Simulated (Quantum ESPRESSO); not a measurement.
# AlSi3 (Pm-3m): what goes wrong in a phonon run, part 2 of 2

Aim: a sound run on AlSi3 (Pm-3m), then inputs with one fault each.

Quantum ESPRESSO 7.5; DFT LDA, scalar-relativistic, plane waves, PseudoDojo norm-conserving pseudopotentials.

So far. Step 3 (Linear response on the mesh): The acoustic modes at Γ come out as far as 0.7 cm⁻¹ from zero, where they should vanish, a small numerical error. The lowest optical mode is imaginary, 49i cm⁻¹, an instability at this level and on this k mesh.

The structure was built from a prototype and need not be the compound's stable phase.

### Step 5. Response at one wavevector: an atom off its rest

The response is run on the faulty ground state of the step before.

The input, ph.in:

```
phonons
&inputph
   prefix = 'x'
   outdir = './tmp'
   fildyn = 'b.dyn'
   tr2_ph = 1.0d-18
   alpha_mix(1) = 0.4
   nmix_ph = 8
   niter_ph = 50
/
0.499999999981 0.000000000000 0.000000000000
```

Command:

```sh
OMP_NUM_THREADS=1 mpirun -n 4 ph.x -nk 4 -in ph.in > ph.out
```

What it wrote:

```text
[banners, grids, parts of the stress and lines that vanish by symmetry left out]
[banner, memory and clock lines left out]
Program PHONON v.7.5

[...]
Exchange-correlation= PW
                           (   1   4   0   0   0   0   0)
[...]
kinetic-energy cutoff     =      32.0000  Ry
     charge density cutoff     =     128.0000  Ry
     Exchange-correlation= PW
                           (   1   4   0   0   0   0   0)
[...]
2 Sym. Ops. (no inversion) found
[...]
number of k points=   340  Marzari-Vanderbilt smearing, width (Ry)=  0.0200
[...]
End of band structure calculation
[...]
the Fermi energy is    10.4307 ev
[...]
kinetic-energy cut-off    =      32.0000  Ry
     charge density cut-off    =     128.0000  Ry
     convergence threshold     =      1.0E-18
[...]
Exchange-correlation= PW
                           (   1   4   0   0   0   0   0)
[...]
q = (   0.5000000   0.0000000   0.0000000 )
      3 Sym.Ops. (with q -> -q+G )
     G cutoff =  171.5622  (   9435 G-vectors)     FFT grid: ( 27, 27, 27)
     number of k points=   340  Marzari-Vanderbilt smearing, width (Ry)=  0.0200
[...]
Mode symmetry, C_s (m)     point group:
[...]
Representation #   1 mode #   1
[...]
End of self-consistent calculation
     Convergence has been achieved
     Representation #   2 mode #   2
[...]
End of self-consistent calculation
     Convergence has been achieved
     Representation #   3 mode #   3
[...]
End of self-consistent calculation
     Convergence has been achieved
     Representation #   4 mode #   4
[...]
End of self-consistent calculation
     Convergence has been achieved
[...]
End of self-consistent calculation
     Convergence has been achieved
[...]
End of self-consistent calculation
     Convergence has been achieved
[...]
End of self-consistent calculation
     Convergence has been achieved
     Representation #   8 mode #   8
[...]
End of self-consistent calculation
     Convergence has been achieved
     Representation #   9 mode #   9
[...]
[... iterations left out ...]
      iter #   6   av.it.:   9.6
      thresh= 1.224E-07 alpha_mix =  0.400 |ddv_scf|^2 =  1.854E-13
```

Elapsed: 4 min, on 4 MPI ranks of Arm Neoverse V1, shared host.

The run was cut off at its time limit.

The fault: an atom off its rest.

Away from a minimum forces act and symmetry drops; the atoms have to be relaxed first.

### Step 6. Ground state: a cutoff far too low

A fault is put into the input on purpose.

The input, scf.in:

```
&control
   calculation = 'scf'
   prefix = 'x'
   outdir = './tmp'
   pseudo_dir = './pseudo'
   tprnfor = .true.
   tstress = .true.
/
&system
   ibrav = 1
   celldm(1) = 7.27420855
   nat = 4
   ntyp = 2
   ecutwfc = 6.0
   occupations = 'smearing'
   smearing = 'mv'
   degauss = 0.02
/
&electrons
   conv_thr = 1.0d-10
   mixing_beta = 0.7
   electron_maxstep = 60
/
ATOMIC_SPECIES
 Al     26.9815  Al.upf
 Si     28.0850  Si.upf
ATOMIC_POSITIONS crystal
 Al     0.000000000   0.000000000   0.000000000
 Si     0.000000000   0.500000000   0.500000000
 Si     0.500000000   0.000000000   0.500000000
 Si     0.500000000   0.500000000   0.000000000
K_POINTS automatic
 8 8 8 0 0 0
```

Command:

```sh
OMP_NUM_THREADS=1 mpirun -n 4 pw.x -nk 4 -in scf.in > scf.out
```

What it wrote:

```text
[banners, grids, parts of the stress and lines that vanish by symmetry left out]
[banner, memory and clock lines left out]
Program PWSCF v.7.5

[...]
kinetic-energy cutoff     =       6.0000  Ry
     charge density cutoff     =      24.0000  Ry
     scf convergence threshold =      1.0E-10
[...]
Exchange-correlation= SLA  PW   NOGX NOGC
                           (   1   4   0   0   0   0   0)
[...]
48 Sym. Ops., with inversion, found
[...]
number of k points=    35  Marzari-Vanderbilt smearing, width (Ry)=  0.0200
[...]
End of self-consistent calculation
[...]
the Fermi energy is    10.9505 ev
!    total energy              =     -29.60882473 Ry
[...]
convergence has been achieved in   7 iterations
[...]
atom    1 type  1   force =     0.00000000    0.00000000    0.00000000
     atom    2 type  2   force =     0.00000000    0.00000000    0.00000000
     atom    3 type  2   force =     0.00000000    0.00000000    0.00000000
     atom    4 type  2   force =     0.00000000    0.00000000    0.00000000
     Total force =     0.000000     Total SCF correction =     0.000000
[...]
total   stress  (Ry/bohr**3)                   (kbar)     P=     -237.54
[...]
XML data file, charge density, pseudopotentials, collected wavefunctions
```

Wall time 0.85 s (4 MPI ranks); 3 s of CPU time.

The program raised no error, yet the settings are not those of a careful run.

The fault: a cutoff far too low; the pressure is -23.75 GPa against -0.01300 GPa in the sound run.

The basis can't describe the potentials; the cutoff belongs at or above the value recommended for the files.

### Step 7. Response at one wavevector: a cutoff far too low

The response is run on the faulty ground state of the step before.

It starts from a fresh copy of the ground state of step 6.

ph.in is that of step 5.

Command:

```sh
OMP_NUM_THREADS=1 mpirun -n 4 ph.x -nk 4 -in ph.in > ph.out
```

What it wrote:

```text
[banners, grids, parts of the stress and lines that vanish by symmetry left out]
[banner, memory and clock lines left out]
Program PHONON v.7.5

     ./tmp/x.save/

     IMPORTANT: XC functional enforced from input :
     Exchange-correlation= PW
                           (   1   4   0   0   0   0   0)
     Any further DFT definition will be discarded
     Please, verify this is what you really want

     G-vector sticks info

     Check: negative core charge=   -0.000071
     Reading collected, re-writing distributed wavefunctions in ./tmp/

     Number and degeneracy of irreps per q-point
       N         xq(1)         xq(2)         xq(3)   N irreps
       1   0.500000000   0.000000000   0.000000000       8
        1   1   2   2   1   1   2   2

     Calculation of q =    0.5000000   0.0000000   0.0000000

     G-vector sticks info

     Title:
     phonons

     bravais-lattice index     =            1
     lattice parameter (alat)  =       7.2742  a.u.
     unit-cell volume          =     384.9083 (a.u.)^3
     number of atoms/cell      =            4
     number of atomic types    =            2
     number of electrons       =        15.00
     number of Kohn-Sham states=           12
     kinetic-energy cutoff     =       6.0000  Ry
     charge density cutoff     =      24.0000  Ry
     Exchange-correlation= PW
                           (   1   4   0   0   0   0   0)

     celldm(1)=   7.274209  celldm(2)=   0.000000  celldm(3)=   0.000000
     celldm(4)=   0.000000  celldm(5)=   0.000000  celldm(6)=   0.000000

     crystal axes: (cart. coord. in units of alat)
               a(1) = (   1.000000   0.000000   0.000000 )
               a(2) = (   0.000000   1.000000   0.000000 )
               a(3) = (   0.000000   0.000000   1.000000 )

     reciprocal axes: (cart. coord. in units 2 pi/alat)
               b(1) = (  1.000000  0.000000  0.000000 )
               b(2) = (  0.000000  1.000000  0.000000 )
               b(3) = (  0.000000  0.000000  1.000000 )

     PseudoPot. # 1 for Al read from file:
     ./pseudo/Al.upf
     Pseudo is Norm-conserving + core correction, Zval =  3.0
     Using radial grid of 1854 points,  6 beta functions with:
                l(1) =   0
                l(2) =   0
                l(3) =   1
                l(4) =   1
                l(5) =   2
                l(6) =   2

     PseudoPot. # 2 for Si read from file:
     ./pseudo/Si.upf
     Pseudo is Norm-conserving + core correction, Zval =  4.0
     Using radial grid of 1510 points,  6 beta functions with:
                l(1) =   0
                l(2) =   0
                l(3) =   1
                l(4) =   1
                l(5) =   2
                l(6) =   2

     atomic species   valence    mass     pseudopotential
     Al                3.00    26.98150     Al( 1.00)
     Si                4.00    28.08500     Si( 1.00)

     48 Sym. Ops., with inversion, found

   Cartesian axes

     site n.     atom                  positions (alat units)
         1        Al     tau(   1) = (   0.0000000   0.0000000   0.0000000  )
         2        Si     tau(   2) = (   0.0000000   0.5000000   0.5000000  )
         3        Si     tau(   3) = (   0.5000000   0.0000000   0.5000000  )
         4        Si     tau(   4) = (   0.5000000   0.5000000   0.0000000  )

     number of k points=   150  Marzari-Vanderbilt smearing, width (Ry)=  0.0200

     Number of k-points >= 100: set verbosity='high' to print them.

     Dense  grid:      751 G-vectors     FFT dimensions: (  12,  12,  12)

     Check: negative core charge=   -0.000071

     The potential is recalculated from file :
     .x.save/charge-density

     Starting wfcs are   16 atomic wfcs

     Band Structure Calculation
     Davidson diagonalization with overlap

     ethr =  6.67E-11,  avg # of iterations = 15.1

     End of band structure calculation

     Number of k-points >= 100: set verbosity='high' to print the bands.

     the Fermi energy is    10.9505 ev

     Writing config to output data dir .x.save/ :
     XML data file

     phonons

     bravais-lattice index     =            1
     lattice parameter (alat)  =       7.2742  a.u.
     unit-cell volume          =     384.9083 (a.u.)^3
     number of atoms/cell      =            4
     number of atomic types    =            2
     kinetic-energy cut-off    =       6.0000  Ry
     charge density cut-off    =      24.0000  Ry
     convergence threshold     =      1.0E-18
     beta                      =       0.4000
     number of iterations used =            8
     Exchange-correlation= PW
                           (   1   4   0   0   0   0   0)

     celldm(1)=    7.27421  celldm(2)=    0.00000  celldm(3)=    0.00000
     celldm(4)=    0.00000  celldm(5)=    0.00000  celldm(6)=    0.00000

     crystal axes: (cart. coord. in units of alat)
               a(1) = (  1.0000  0.0000  0.0000 )
               a(2) = (  0.0000  1.0000  0.0000 )
               a(3) = (  0.0000  0.0000  1.0000 )

     reciprocal axes: (cart. coord. in units 2 pi/alat)
               b(1) = (  1.0000  0.0000  0.0000 )
               b(2) = (  0.0000  1.0000  0.0000 )
               b(3) = (  0.0000  0.0000  1.0000 )

     Atoms inside the unit cell:

     Cartesian axes

     site n.  atom      mass           positions (alat units)
        1  Al     26.9815   tau(    1) = (    0.00000    0.00000    0.00000  )
        2  Si     28.0850   tau(    2) = (    0.00000    0.50000    0.50000  )
        3  Si     28.0850   tau(    3) = (    0.50000    0.00000    0.50000  )
        4  Si     28.0850   tau(    4) = (    0.50000    0.50000    0.00000  )

     Computing dynamical matrix for
                    q = (   0.5000000   0.0000000   0.0000000 )

     17 Sym.Ops. (with q -> -q+G )

     G cutoff =   32.1679  (    751 G-vectors)     FFT grid: ( 12, 12, 12)

     number of k points=   150  Marzari-Vanderbilt smearing, width (Ry)=  0.0200

     PseudoPot. # 1 for Al read from file:
     ./pseudo/Al.upf
     Pseudo is Norm-conserving + core correction, Zval =  3.0
     Using radial grid of 1854 points,  6 beta functions with:
                l(1) =   0
                l(2) =   0
[...]
l(6) =   2

     PseudoPot. # 2 for Si read from file:
     ./pseudo/Si.upf
     Pseudo is Norm-conserving + core correction, Zval =  4.0
     Using radial grid of 1510 points,  6 beta functions with:
                l(1) =   0
                l(2) =   0
                l(3) =   1
                l(4) =   1
                l(5) =   2
                l(6) =   2

     Mode symmetry, D_4h(4/mmm) point group:

     Atomic displacements:
     There are    8 irreducible representations

     Representation     1      1 modes -  To be done

     Representation     2      1 modes -  To be done

     Representation     3      2 modes -  To be done

     Representation     4      2 modes -  To be done

     Representation     5      1 modes -  To be done

     Representation     6      1 modes -  To be done

     Representation     7      2 modes -  To be done

     Representation     8      2 modes -  To be done

     Message from routine init_vloc:
     Interpolation table for Vloc re-allocated

     Alpha used in Ewald sum =   0.2000

     Representation #   1 mode #   1

     Self-consistent Calculation

      iter #   1   av.it.:   4.9
      thresh= 1.000E-02 alpha_mix =  0.400 |ddv_scf|^2 =  8.998E-03

      iter #   2   av.it.:   5.5
      thresh= 9.486E-03 alpha_mix =  0.400 |ddv_scf|^2 =  4.981E-02

      iter #   3   av.it.:   5.1
      thresh= 1.000E-02 alpha_mix =  0.400 |ddv_scf|^2 =  2.460E-07

      iter #   4   av.it.:   6.3
      thresh= 4.960E-05 alpha_mix =  0.400 |ddv_scf|^2 =  5.507E-08

      iter #   5   av.it.:   6.2
      thresh= 2.347E-05 alpha_mix =  0.400 |ddv_scf|^2 =  5.586E-09

      iter #   6   av.it.:   6.1
      thresh= 7.474E-06 alpha_mix =  0.400 |ddv_scf|^2 =  5.316E-11

      iter #   7   av.it.:   6.6
      thresh= 7.291E-07 alpha_mix =  0.400 |ddv_scf|^2 =  9.032E-13

      iter #   8   av.it.:   6.5
      thresh= 9.504E-08 alpha_mix =  0.400 |ddv_scf|^2 =  1.070E-13

      iter #   9   av.it.:   6.7
      thresh= 3.270E-08 alpha_mix =  0.400 |ddv_scf|^2 =  4.233E-15

      iter #  10   av.it.:   6.8
      thresh= 6.506E-09 alpha_mix =  0.400 |ddv_scf|^2 =  3.353E-17

      iter #  11   av.it.:   6.6
      thresh= 5.790E-10 alpha_mix =  0.400 |ddv_scf|^2 =  1.738E-18

      iter #  12   av.it.:   6.7
      thresh= 1.318E-10 alpha_mix =  0.400 |ddv_scf|^2 =  5.260E-20

     End of self-consistent calculation

     Convergence has been achieved

     Representation #   2 mode #   2

     Self-consistent Calculation

      iter #   1   av.it.:   4.0
      thresh= 1.000E-02 alpha_mix =  0.400 |ddv_scf|^2 =  9.799E-06

      iter #   2   av.it.:   6.0
      thresh= 3.130E-04 alpha_mix =  0.400 |ddv_scf|^2 =  5.525E-07

[...]
End of self-consistent calculation

     Convergence has been achieved

     Representation #   3 modes #   3   4

     Self-consistent Calculation

[...]
End of self-consistent calculation

     Convergence has been achieved

     Representation #   4 modes #   5   6

     Self-consistent Calculation

[...]
End of self-consistent calculation

     Convergence has been achieved

     Representation #   5 mode #   7

     Self-consistent Calculation

[...]
End of self-consistent calculation

     Convergence has been achieved

     Representation #   6 mode #   8

     Self-consistent Calculation

[...]
End of self-consistent calculation

     Convergence has been achieved

     Representation #   7 modes #   9  10

     Self-consistent Calculation

[...]
End of self-consistent calculation

     Convergence has been achieved

     Representation #   8 modes #  11  12

     Self-consistent Calculation

[...]
iter #   3   av.it.:   6.8
      thresh= 3.368E-05 alpha_mix =  0.400 |ddv_scf|^2 =  9.362E-09

      iter #   4   av.it.:   7.2
      thresh= 9.676E-06 alpha_mix =  0.400 |ddv_scf|^2 =  2.737E-11

      iter #   5   av.it.:   7.2
      thresh= 5.232E-07 alpha_mix =  0.400 |ddv_scf|^2 =  3.858E-12

      iter #   6   av.it.:   7.3
      thresh= 1.964E-07 alpha_mix =  0.400 |ddv_scf|^2 =  2.658E-14

      iter #   7   av.it.:   7.5
      thresh= 1.630E-08 alpha_mix =  0.400 |ddv_scf|^2 =  1.542E-16

      iter #   8   av.it.:   7.1
      thresh= 1.242E-09 alpha_mix =  0.400 |ddv_scf|^2 =  2.992E-17

      iter #   9   av.it.:   7.0
      thresh= 5.470E-10 alpha_mix =  0.400 |ddv_scf|^2 =  6.780E-19

     End of self-consistent calculation

     Convergence has been achieved

     Number of q in the star =    3
     List of q in the star:
          1   0.500000000   0.000000000   0.000000000
          2   0.000000000   0.000000000   0.500000000
          3   0.000000000   0.500000000   0.000000000

     Diagonalizing the dynamical matrix

     q = (    0.500000000   0.000000000   0.000000000 )

 **************************************************************************
     freq (    1) =      -3.002333 [THz] =    -100.147055 [cm-1]
     freq (    2) =      -3.002333 [THz] =    -100.147055 [cm-1]
     freq (    3) =      -1.710654 [THz] =     -57.061281 [cm-1]
     freq (    4) =      -1.710654 [THz] =     -57.061281 [cm-1]
     freq (    5) =      -0.991953 [THz] =     -33.088006 [cm-1]
     freq (    6) =       3.904704 [THz] =     130.246921 [cm-1]
     freq (    7) =       4.213569 [THz] =     140.549538 [cm-1]
     freq (    8) =       4.213569 [THz] =     140.549538 [cm-1]
     freq (    9) =       6.147280 [THz] =     205.051182 [cm-1]
     freq (   10) =       6.485936 [THz] =     216.347541 [cm-1]
     freq (   11) =       6.735629 [THz] =     224.676399 [cm-1]
     freq (   12) =       6.735629 [THz] =     224.676399 [cm-1]
 **************************************************************************

     Mode symmetry, D_4h(4/mmm) point group:

     freq (   1-   2) =       -100.1  [cm-1]   --> E_g  X_5  M_5
     freq (   3-   4) =        -57.1  [cm-1]   --> E_u  X_5' M_5'
     freq (   5-   5) =        -33.1  [cm-1]   --> A_2u X_4' M_4'
     freq (   6-   6) =        130.2  [cm-1]   --> B_1g X_2  M_2
     freq (   7-   8) =        140.5  [cm-1]   --> E_g  X_5  M_5
     freq (   9-   9) =        205.1  [cm-1]   --> A_1g X_1  M_1
     freq (  10-  10) =        216.3  [cm-1]   --> A_2u X_4' M_4'
     freq (  11-  12) =        224.7  [cm-1]   --> E_u  X_5' M_5'
```

Elapsed: 6.8 s, on 4 MPI ranks; 27 s of CPU time.

The run ended normally, but on settings that are not sound.

The fault: a cutoff far too low; the modes run from -100 to 225 cm⁻¹, where the sound run has 73 to 261 cm⁻¹.

The basis can't describe the potentials; the cutoff belongs at or above the value recommended for the files.

### Step 8. Results

```
An atom off its rest (pw.x) : ran to the end; the pressure is 0.6007 GPa against -0.01300 GPa in the sound run
An atom off its rest (ph.x) : cut off at the time limit
A cutoff far too low (pw.x) : ran to the end; the pressure is -23.75 GPa against -0.01300 GPa in the sound run
A cutoff far too low (ph.x) : ran to the end; the modes run from -100 to 225 cm⁻¹, where the sound run has 73 to 261 cm⁻¹
```

In words: It runs on without an error for a cutoff far too low; there the results, not the exit status, have to be read. With an atom off its rest the run met its time limit without a result.

[Host names and launcher messages were left out of these logs when they were recorded.]

[Logs are printed without paths, hosts, clocks, repeated set-up lines and the standing remarks that a program may print on its own settings, such as how far it seeks lower states.]

[Hosts, paths, dates, database ids (printed as entryN), source tags and the programs' standing remarks are cut or masked in the printed files.]
